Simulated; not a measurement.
# The stack of Ta2CF2 MXene under 2H-WSSe, shifted by two thirds of the diagonal between two gates

How do the bands of the stack of Ta2CF2 MXene under 2H-WSSe, shifted by two thirds of the diagonal follow a displacement field between two gates?

Method: plane-wave DFT, PBE-D3(BJ), built-in PAW.

## (1) Set-up

The cell holds 8 atoms: 2 F, 2 Ta, 1 C, 1 Se, 1 W and 1 S. Its edges and angles: a = 3.238 Å, b = 3.238 Å, c = 52.991 Å, α = 90.0°, β = 90.0°, γ = 120.0°. Regions: layer 1: Ta2CF2 MXene, 5 atoms (2 F, 2 Ta and 1 C); layer 2: 2H-WSSe, 3 atoms (1 Se, 1 W and 1 S). Vacuum lies along c.

## (2) Relaxation

The starting cell is a guess, so the in-plane lattice and the atoms are relaxed first, with the slab cut off from its images along the normal.

Input file input.yaml:

```yaml
crystal:
  lattice:
    - [3.23804, 0.0, 0.0]
    - [-1.61902, 2.8042248985, 0.0]
    - [0.0, 0.0, 52.9905628441]
  atoms:
    - { symbol: F, position: [0.3333333333, 0.6666666667, 0.3962969796] }
    - { symbol: Ta, position: [0.6666666667, 0.3333333333, 0.4146011784] }
    - { symbol: C, position: [0.0, 0.0, 0.4386229126] }
    - { symbol: Ta, position: [0.3333333333, 0.6666666667, 0.4626446469] }
    - { symbol: F, position: [0.6666666667, 0.3333333333, 0.4809488457] }
    - { symbol: Se, position: [0.0, 0.0, 0.5356755715] }
    - { symbol: W, position: [0.6666666667, 0.3333333333, 0.5717333114] }
    - { symbol: S, position: [0.0, 0.0, 0.6037030204] }
  periodic: [true, true, false]
kpoints:
  mp_grid: { grid: [12, 12, 1] }
hamiltonian:
  xc: pbe
  dispersion: d3bj
scf:
  occupations: { method: fermi_dirac, width: 0.05 }
  convergence: { dr2_threshold: 1.0e-09 }
relax:
  f_tol: 0.004
  max_steps: 90
  cell: {}
output:
  write_potential: true
  write_density: true
  volumetric_format: npy
```

On the command line:

```
dft run input.yaml --threads 4 --pin off --max-ram 6144MiB --backend cpu --events-out ev --progress --plain --runs-dir out
```

Numbers of over 12 decimals in the logs are rounded to 6 here.

Output:

```text
Warning: relax.cell: scf.convergence.dr2_threshold = 1e-9 eV is looser than the 1.81569049147e-10 eV advised for a relaxation that steers and ends on the stress (1e-10 eV for each atom of the cell: 8, times the square of relax.cell.stress_2d_tol = 0.05 N/m over 21.0 Å (the atoms' height at the walk's start and 5 Å past either face), 2.382e-2 GPa, over a crystal's default 0.05). What an SCF threshold leaves in a stress goes as its square root, and in the free energy as the threshold itself, and one threshold admits the most on a small cell: [figures from the program's tests cut] Set scf.convergence.dr2_threshold to 1.81569049147e-10 eV or tighter. [rest of the remark cut]
Engine: dft, x86_64-unknown-linux-gnu
Pseudopotentials: kind: paw
Pseudopotential: F, paw, valence charge 7, recommended cutoff 420 eV (normal), F.paw
Pseudopotential: Ta, paw, valence charge 13, recommended cutoff 420 eV (normal), Ta.paw
Pseudopotential: C, paw, valence charge 4, recommended cutoff 420 eV (normal), C.paw
Pseudopotential: Se, paw, valence charge 16, recommended cutoff 420 eV (normal), Se.paw
Pseudopotential: W, paw, valence charge 14, recommended cutoff 420 eV (normal), W.paw
Pseudopotential: S, paw, valence charge 6, recommended cutoff 420 eV (normal), S.paw
Functional definition: PBE
  parameter kappa = 0.804
  parameter beta = 0.066725
  exchange = pbe_x(kappa = kappa, mu = beta*pi^2/3)
  correlation = pbe_c(beta = beta)
Crystal: 8 atoms, lattice volume = 481.165 Å³
Basis set: ecut = 420 eV, 9609 PW (Γ), exchange–correlation on 48×48×720 points (8 copies of the dense FFT grid, shifted against one another)
Bands: 48, of which v1, the nominal top of the filled ones, is band 40 counted from 1 (39 counted from 0)
Symmetry: 6 space group operations
Space group: P3m1 (ITA 156), of the structure as read, at distance tolerance 7.8e-5 Å
k-points: 19 of 144 (time reversal used)
Non-local potential: F, projectors of the file, l = 0: 2, l = 1: 2, l = 2: 1
Non-local potential: Ta, projectors of the file, l = 0: 3, l = 1: 2, l = 2: 2, l = 3: 1
Non-local potential: C, projectors of the file, l = 0: 2, l = 1: 2, l = 2: 1
Non-local potential: Se, projectors of the file, l = 0: 2, l = 1: 2, l = 2: 3, l = 3: 1
Non-local potential: W, projectors of the file, l = 0: 3, l = 1: 2, l = 2: 2, l = 3: 1
Non-local potential: S, projectors of the file, l = 0: 2, l = 1: 2, l = 2: 2
PAW form: soft (Blöchl's): semilocal exchange-correlation on the pseudo side does not see the compensation charge
PAW one-centre angular grid: F, 110 points (default); XC on 64 Gauss nodes
PAW one-centre angular grid: Ta, 590 points (default); XC on 64 Gauss nodes
PAW one-centre angular grid: C, 110 points (default); XC on 64 Gauss nodes
PAW one-centre angular grid: Se, 590 points (default); XC on 64 Gauss nodes
PAW one-centre angular grid: W, 590 points (default); XC on 64 Gauss nodes
PAW one-centre angular grid: S, 110 points (default); XC on 64 Gauss nodes
Initial density: superposition of atomic densities (neutral atoms: chi_scale 0, normalization atom), corrected by the library's trained network
Initial wavefunctions: pseudopotential atomic-orbital guess
Functional: x = pbe(κ = 0.804, μ = 0.219515), c = pbe(β = 0.066725)
SCF iter   1: F=—  HF=-38491.663497 eV  |F-HF|=—  |Δ(HF+E_count)|=         —  Δρ=3.38e-3  dr2=2.33e-1  ethr=1.77e-3  ⟨swp⟩=13.5  Hψ=5669  notcnv=0
preconditioner: auto → LDOS  [metal: Δε(μ)=0.025 eV  Ē_g=8.205 eV  σ=0.050 eV  W_gap=0.12  n_scr=34 (ndim 8)  ℏωp=11.0 eV  f_vac=0.732  D(μ)=4.33/eV (n_scr^D=20)  β→1.0]
SCF iter   2: F=—  HF=-38491.656437 eV  |F-HF|=—  |Δ(HF+E_count)|=   7.06e-3  Δρ=2.28e-3  dr2=9.33e-2  ethr=2.91e-4  ⟨swp⟩=4.2  Hψ=2274  notcnv=0  defer=6
SCF iter   3: F=—  HF=-38491.649972 eV  |F-HF|=—  |Δ(HF+E_count)|=   6.46e-3  Δρ=6.25e-4  dr2=9.87e-3  ethr=1.17e-4  ⟨swp⟩=3.6  Hψ=1849  notcnv=0  defer=7
SCF iter   4: F=—  HF=-38491.650109 eV  |F-HF|=—  |Δ(HF+E_count)|=   1.36e-4  Δρ=3.88e-4  dr2=2.81e-3  ethr=1.23e-5  ⟨swp⟩=3.1  Hψ=1741  notcnv=0  defer=6
SCF iter   5: F=—  HF=-38491.649947 eV  |F-HF|=—  |Δ(HF+E_count)|=   1.61e-4  Δρ=1.60e-4  dr2=3.79e-4  ethr=3.51e-6  ⟨swp⟩=3.5  Hψ=1690  notcnv=0  defer=6
SCF iter   6: F=—  HF=-38491.650049 eV  |F-HF|=—  |Δ(HF+E_count)|=   1.02e-4  Δρ=9.36e-5  dr2=3.66e-4  ethr=4.74e-7  ⟨swp⟩=2.8  Hψ=1681  notcnv=0  defer=6
SCF iter   7: F=—  HF=-38491.650059 eV  |F-HF|=—  |Δ(HF+E_count)|=   1.03e-5  Δρ=4.46e-5  dr2=1.10e-4  ethr=4.58e-7  ⟨swp⟩=1.7  Hψ=1018  notcnv=0  defer=6
SCF iter   8: F=—  HF=-38491.650052 eV  |F-HF|=—  |Δ(HF+E_count)|=   6.98e-6  Δρ=2.08e-5  dr2=7.03e-6  ethr=1.38e-7  ⟨swp⟩=2.8  Hψ=1397  notcnv=0  defer=6
SCF iter   9: F=—  HF=-38491.649879 eV  |F-HF|=—  |Δ(HF+E_count)|=   1.73e-4  Δρ=8.77e-6  dr2=8.63e-7  ethr=8.78e-9  ⟨swp⟩=3.1  Hψ=1785  notcnv=0  defer=6
SCF iter  10: F=—  HF=-38491.649879 eV  |F-HF|=—  |Δ(HF+E_count)|=   2.71e-8  Δρ=2.47e-6  dr2=7.00e-8  ethr=1.08e-9  ⟨swp⟩=3.1  Hψ=1817  notcnv=0  defer=6
SCF iter  11: F=—  HF=-38491.649879 eV  |F-HF|=—  |Δ(HF+E_count)|=   4.40e-8  Δρ=1.15e-6  dr2=3.52e-8  ethr=8.75e-11  ⟨swp⟩=3.5  Hψ=2000  notcnv=0  defer=6
SCF iter  12: F=—  HF=-38491.649879 eV  |F-HF|=—  |Δ(HF+E_count)|=   2.84e-8  Δρ=7.61e-7  dr2=1.62e-8  ethr=4.40e-11  ⟨swp⟩=2.5  Hψ=1310  notcnv=0  defer=6
SCF iter  13: F=—  HF=-38491.649879 eV  |F-HF|=—  |Δ(HF+E_count)|=   8.80e-9  Δρ=2.75e-7  dr2=3.51e-9  ethr=2.02e-11  ⟨swp⟩=2.3  Hψ=1181  notcnv=0  defer=6
SCF iter  14: F=-38491.649879 eV  HF=-38491.649879 eV  |F-HF|=4.66e-10  |Δ(HF+E_count)|=   1.65e-9  Δρ=9.09e-8  dr2=5.83e-11  ethr=1.25e-12  ⟨swp⟩=12.9  Hψ=7586  notcnv=0
SCF 1 converged in 14 iterations: F = -38491.649879 eV  dr2 = 5.83e-11
  greatest PAW one-centre occupation: 1.000 electrons in one spin orbital (limit 2), on the Se atom at site 5 (counted from 0), in its partial waves of l = 2
relax step   1: F+E_penalty+E_count = -38491.64987889 eV  Δ(F+E_penalty+E_count) = +0.000e0 eV  max|allowed force component| = 7.800e0 eV/Å  Δτ_max = 0.0000 Å  P = -0.949 N/m  Ω = 481.165 Å³  fix = [c, alpha, beta]  reactions: c -0.000 N/m  (14 SCF iters, accepted)
Crystal: 8 atoms, lattice volume = 478.746 Å³
Basis set: ecut = 420 eV, 9513 PW (Γ), exchange–correlation on 48×48×720 points (8 copies of the dense FFT grid, shifted against one another)
Initial density: handed on by an earlier stage of this run
Initial wavefunctions: those handed on with the density
iter 1 solved again at ethr=7.09e-4 eV; its pass at ethr=3.10e-3 eV (dr2=5.67e-1 eV) is discarded
[...]
relax step   7: F+E_penalty+E_count = -38494.73937020 eV  Δ(F+E_penalty+E_count) = -2.930e-4 eV  max|allowed force component| = 1.370e-2 eV/Å  Δτ_max = 0.0095 Å  P = +0.015 N/m  Ω = 470.133 Å³  energy of the carried Pulay correction = +4.497e-3 eV  fix = [c, alpha, beta]  reactions: c +0.000 N/m  (10 SCF iters, accepted)
relax step   8: F+E_penalty+E_count = -38494.73964240 eV  Δ(F+E_penalty+E_count) = -2.722e-4 eV  max|allowed force component| = 5.601e-3 eV/Å  Δτ_max = 0.0182 Å  P = -0.005 N/m  Ω = 470.024 Å³  energy of the carried Pulay correction = +4.542e-3 eV  fix = [c, alpha, beta]  reactions: c -0.000 N/m  (11 SCF iters, accepted)
relax step   9: F+E_penalty+E_count = -38494.73964484 eV  Δ(F+E_penalty+E_count) = -2.436e-6 eV  max|allowed force component| = 4.561e-3 eV/Å  Δτ_max = 0.0012 Å  P = -0.004 N/m  Ω = 470.024 Å³  energy of the carried Pulay correction = +4.542e-3 eV  fix = [c, alpha, beta]  reactions: c -0.000 N/m  (8 SCF iters, accepted)
relax step  10: F+E_penalty+E_count = -38494.73964893 eV  Δ(F+E_penalty+E_count) = -4.094e-6 eV  max|allowed force component| = 3.780e-4 eV/Å  Δτ_max = 0.0004 Å  P = +0.001 N/m  Ω = 470.016 Å³  energy of the carried Pulay correction = +4.546e-3 eV  fix = [c, alpha, beta]  reactions: c +0.000 N/m  (6 SCF iters, accepted)
relax step  11: F+E_penalty+E_count = -38494.73543046 eV  Δ(F+E_penalty+E_count) = +4.218e-3 eV  max|allowed force component| = 6.402e-4 eV/Å  Δτ_max = 0.0000 Å  P = -0.077 N/m  Ω = 470.016 Å³  fix = [c, alpha, beta]  reactions: c -0.000 N/m  stress off target by 7.74e-2 N/m on what of the cell is left free  SCF on the basis re-selected at this cell (its energy is not comparable with the rows above)  (7 SCF iters)
relax step  12: F+E_penalty+E_count = -38494.73552607 eV  Δ(F+E_penalty+E_count) = -9.561e-5 eV  max|allowed force component| = 1.725e-3 eV/Å  Δτ_max = 0.0008 Å  P = +0.004 N/m  Ω = 469.822 Å³  energy of the carried Pulay correction = +8.703e-5 eV  fix = [c, alpha, beta]  reactions: c +0.000 N/m  (8 SCF iters, accepted)
iter 1 solved again at ethr=2.21e-7 eV; its pass at ethr=3.10e-3 eV (dr2=1.77e-4 eV) is discarded
SCF iter   1: F=—  HF=-38494.735501 eV  |F-HF|=—  |Δ(HF+E_count)|=         —  Δρ=2.36e-6  dr2=9.75e-9  ethr=2.21e-7  ⟨swp⟩=7.2  Hψ=10430  notcnv=0
eigensolver tolerance schedule: the retry pair's looser diagonalisation over-reported the residual by 18115.97 of it (diagonalisation noise at an unbounded share of the residual, at the tolerance the schedule requests for it); recorded, not acted on — ethr = c·dr2/N_el stays at c = 1.0e-1
SCF iter   2: F=—  HF=-38494.735448 eV  |F-HF|=—  |Δ(HF+E_count)|=   5.22e-5  Δρ=3.31e-6  dr2=4.55e-8  ethr=1.22e-11  ⟨swp⟩=7.4  Hψ=4348  notcnv=0
SCF iter   3: F=—  HF=-38494.735448 eV  |F-HF|=—  |Δ(HF+E_count)|=   2.21e-8  Δρ=1.55e-6  dr2=8.63e-8  ethr=1.22e-11  ⟨swp⟩=4.5  Hψ=2246  notcnv=0
SCF iter   4: F=—  HF=-38494.735448 eV  |F-HF|=—  |Δ(HF+E_count)|=   7.44e-9  Δρ=8.49e-7  dr2=2.35e-9  ethr=1.22e-11  ⟨swp⟩=3.5  Hψ=1481  notcnv=0
SCF iter   5: F=—  HF=-38494.735448 eV  |F-HF|=—  |Δ(HF+E_count)|=  2.91e-10  Δρ=4.62e-7  dr2=3.46e-9  ethr=2.94e-12  ⟨swp⟩=3.2  Hψ=2004  notcnv=0
SCF iter   6: F=-38494.735448 eV  HF=-38494.735448 eV  |F-HF|=3.42e-10  |Δ(HF+E_count)|=  4.66e-10  Δρ=1.72e-7  dr2=2.78e-10  ethr=1.25e-12  ⟨swp⟩=15.8  Hψ=9118  notcnv=0
SCF 13 converged in 6 iterations: F = -38494.735448 eV  dr2 = 2.78e-10
relax step  13: F+E_penalty+E_count = -38494.73544842 eV  Δ(F+E_penalty+E_count) = +7.765e-5 eV  max|allowed force component| = 1.728e-3 eV/Å  Δτ_max = 0.0000 Å  P = +0.003 N/m  Ω = 469.822 Å³  fix = [c, alpha, beta]  reactions: c +0.000 N/m  stress off target by 3.23e-3 N/m on what of the cell is left free  SCF on the basis re-selected at this cell (its energy is not comparable with the rows above)  (6 SCF iters)
basis re-selected at this cell: Δ(F+E_penalty+E_count) = +7.765e-5 eV, ΔP = -0.001 N/m vs the last step (what re-selecting the basis moved, of the pressure what is left beyond the Pulay correction that the steps carried, after the strain that the cell walked since its last selection, with what the two solves' SCF thresholds leave and, on support functions, any second-order correction that the steps lacked; it is no m [...]
WARN: The output density's exchange-correlation potential varies sharply where the density is thin. Do not read a vacuum level from v_tot or v_xc, or from such a field of the output density. On a cell that repeats whose density bears no net charge and no dipole along the vacuum's axis use v_es (v_loc + v_h of the components); under efield.dipole_correction with no amplitude use v_es + v_field, which holds any externa [...]
SCF converged after 6 iterations
Free energy (F): -38494.735448 eV
Harris-Foulkes:  -38494.735448 eV  (|F-HF|=3.42e-10)
Internal energy: -38494.725952 eV  (E = F + TS)
E sigma→0 (E₀):  -38494.730700 eV
Entropy (-TS):   -0.009497 eV (-1.187 meV/atom)
Fermi energy:    -4.158258 eV
--- Per-component energies (eV) ---
  E_band       = -2298.904578
  E_kinetic    = 1918.312320
  E_local      = -603647.567671  (includes V_loc(G=0)·N_el)
  E_nonlocal   = -362.620170
  E_hartree    = 300585.318335
  E_xc         = -1115.982848
  E_vxc        = -1100.853455  (∫ρ·V_xc dr)
  E_paw        = -28368.223951  (= ΣΔE_a)
  E_vpaw       = -276.819022  (= ΣTr[D̂ρ^β])
  E_aug_tail   = 0.003821  (compensation charges beyond the density's cutoff)
  E_ewald      = 292498.374406
  E_disp       = -2.340194  (pairwise vdW)
  E_smearing   = -0.009497  (= −TS)
  E_closure    = -0.000000  (closes the sum)
  Σ components = -38494.735448   (vs F -38494.735448, Δ=0.00e0)
--- Forces (eV/Å), atoms counted from 1 ---
  atom   1  F      0.00000000    -0.00000000    -0.00021714
  atom   2  Ta    -0.00000000     0.00000000     0.00027983
  atom   3  C      0.00000000    -0.00000000    -0.00015590
  atom   4  Ta    -0.00000000    -0.00000000    -0.00020397
  atom   5  F     -0.00000000     0.00000000     0.00014616
  atom   6  Se     0.00000000     0.00000000    -0.00100434
  atom   7  W      0.00000000    -0.00000000     0.00172834
  atom   8  S      0.00000000    -0.00000000    -0.00056801
  max |Σ_I F_I| component: 4.97e-6 eV/Å
--- 2D stress c σ (N/m, compression-positive) ---
        0.003234       0.000000       0.000000
        0.000000       0.003234      -0.000000
        0.000000      -0.000000       0.000000
  P = ½ c Tr σ = 0.0032 N/m
--- Band table (eV; the first three rows and the last of 19) ---
  k-point 0: bands = [... 36 lower, -6.5339, -5.9630, -5.9630, -5.5970, -4.7136, -3.5712, -2.8391, -2.8391, ... 4 higher]
  k-point 1: bands = [... 36 lower, -6.5817, -6.1938, -5.8027, -5.6225, -4.6822, -3.2616, -3.0657, -2.8383, ... 4 higher]
  k-point 2: bands = [... 36 lower, -6.7967, -6.6911, -5.8218, -5.3492, -4.6156, -3.4506, -3.1851, -2.8198, ... 4 higher]
  k-point 18: bands = [... 36 lower, -7.8055, -5.3746, -5.3667, -4.8833, -4.8687, -3.4642, -2.4088, -2.1244, ... 4 higher]
  the weakly bound empty levels are not read free of the cell's end (no_gap_told)
--- Relaxed structure (11 steps of the walk, 11 accepted, 2 SCFs on fresh bases) ---
  F+E_penalty+E_count = -38494.73544842 eV   max|allowed force component| = 1.728e-3 eV/Å   (the final SCF, on the basis selected at the relaxed cell)
  cell:  # Å, volume = 469.8220 Å³
    - [3.199647, 0, 0]
    - [-1.599824, 2.770976, 0]
    - [0, 0, 52.9905628441]
  atoms:
    - { symbol: F, position: [0.333333, 0.666667, 0.392262] }
    - { symbol: Ta, position: [0.666667, 0.333333, 0.418688] }
    - { symbol: C, position: [-2.2359906305300653e-17, -1.8120719312021002e-17, 0.439171] }
    - { symbol: Ta, position: [0.333333, 0.666667, 0.459694] }
    - { symbol: F, position: [0.666667, 0.333333, 0.485847] }
    - { symbol: Se, position: [-2.1706561973785734e-17, -1.6814030648991168e-17, 0.538092] }
    - { symbol: W, position: [0.666667, 0.333333, 0.570606] }
    - { symbol: S, position: [-2.3892469391980038e-17, -2.1185845485379775e-17, 0.599868] }
```

Run time: 2.2 min. Hardware: 4 threads of AMD EPYC 9R14 (Zen 4), shared host; peak memory 1.2 GiB.

Step by step:

```
step  energy less that of the first step (eV)  largest force component (eV/Å)  volume (Å³)
   1                                   0.0000                          7.7995       481.16
   2                                  -2.6883                          2.0713       478.75
   3                                  -3.0479                          1.2217       465.87
   4                                  -3.0746                          0.4596       470.44
   5                                  -3.0838                          0.2904       470.30
   6                                  -3.0892                          0.0215       470.12
   7                                  -3.0895                          0.0137       470.13
   8                                  -3.0898                          0.0056       470.02
   9                                  -3.0898                          0.0046       470.02
  10                                  -3.0898                          0.0004       470.02
 11*                                  -3.0856                          0.0006       470.02
  12                                  -3.0856                          0.0017       469.82
 13*                                  -3.0856                          0.0017       469.82
```

Relaxation steps marked * repeat the geometry before them on a plane-wave basis chosen anew for their cell, so energy and pressure can jump there.

The run keeps the 6 symmetry operations that it works with, so distortions that break them were not tested.

```
cell as run  before  after  change
      a (Å)   3.238  3.200  -1.2 %
      b (Å)   3.238  3.200  -1.2 %
```

The atoms that moved most (Å, along periodic axes as changes of fractional coordinates times the final cell, across vacuum about the mean position):

```
atom     dx     dy      dz  length
  F5  0.000  0.000   0.260   0.260
 Ta2  0.000  0.000   0.217   0.217
  F1  0.000  0.000  -0.214   0.214
  S8  0.000  0.000  -0.203   0.203
 Ta4  0.000  0.000  -0.156   0.156
 Se6  0.000  0.000   0.128   0.128
  W7  0.000  0.000  -0.060   0.060
  C3  0.000  0.000   0.029   0.029
```

Final coordinates:

```cif
data_structure
_symmetry_space_group_name_H-M 'P 1'
_symmetry_Int_Tables_number 1
_cell_length_a 3.1996
_cell_length_b 3.1996
_cell_length_c 52.9906
_cell_angle_alpha 90.000
_cell_angle_beta 90.000
_cell_angle_gamma 120.000
_cell_volume 469.82
loop_
_atom_site_label
_atom_site_type_symbol
_atom_site_fract_x
_atom_site_fract_y
_atom_site_fract_z
_atom_site_occupancy
F1 F 0.33333 0.66667 0.39226 1
Ta2 Ta 0.66667 0.33333 0.41869 1
C3 C 0.00000 0.00000 0.43917 1
Ta4 Ta 0.33333 0.66667 0.45969 1
F5 F 0.66667 0.33333 0.48585 1
Se6 Se 0.00000 0.00000 0.53809 1
W7 W 0.66667 0.33333 0.57061 1
S8 S 0.00000 0.00000 0.59987 1
```

Numbers from this step:

- energy at zero smearing: -38494.7307 eV

The lattice constant a goes from 3.238 to 3.200 Å.

(Part 1 of 3 ends here.)

[Logs are printed without paths, hosts, clocks, repeated set-up lines and the standing remarks that a program may print on its own settings, such as how far it seeks lower states.]

[Hosts, paths, dates, database ids (printed as entryN), source tags and the programs' standing remarks are cut or masked in the printed files.]

[Maps of the electrostatic potential energy from the program leave out the sawtooth potential of an applied field or a dipole correction, so their vacuum need not be flat; planar profiles and work functions include it.]
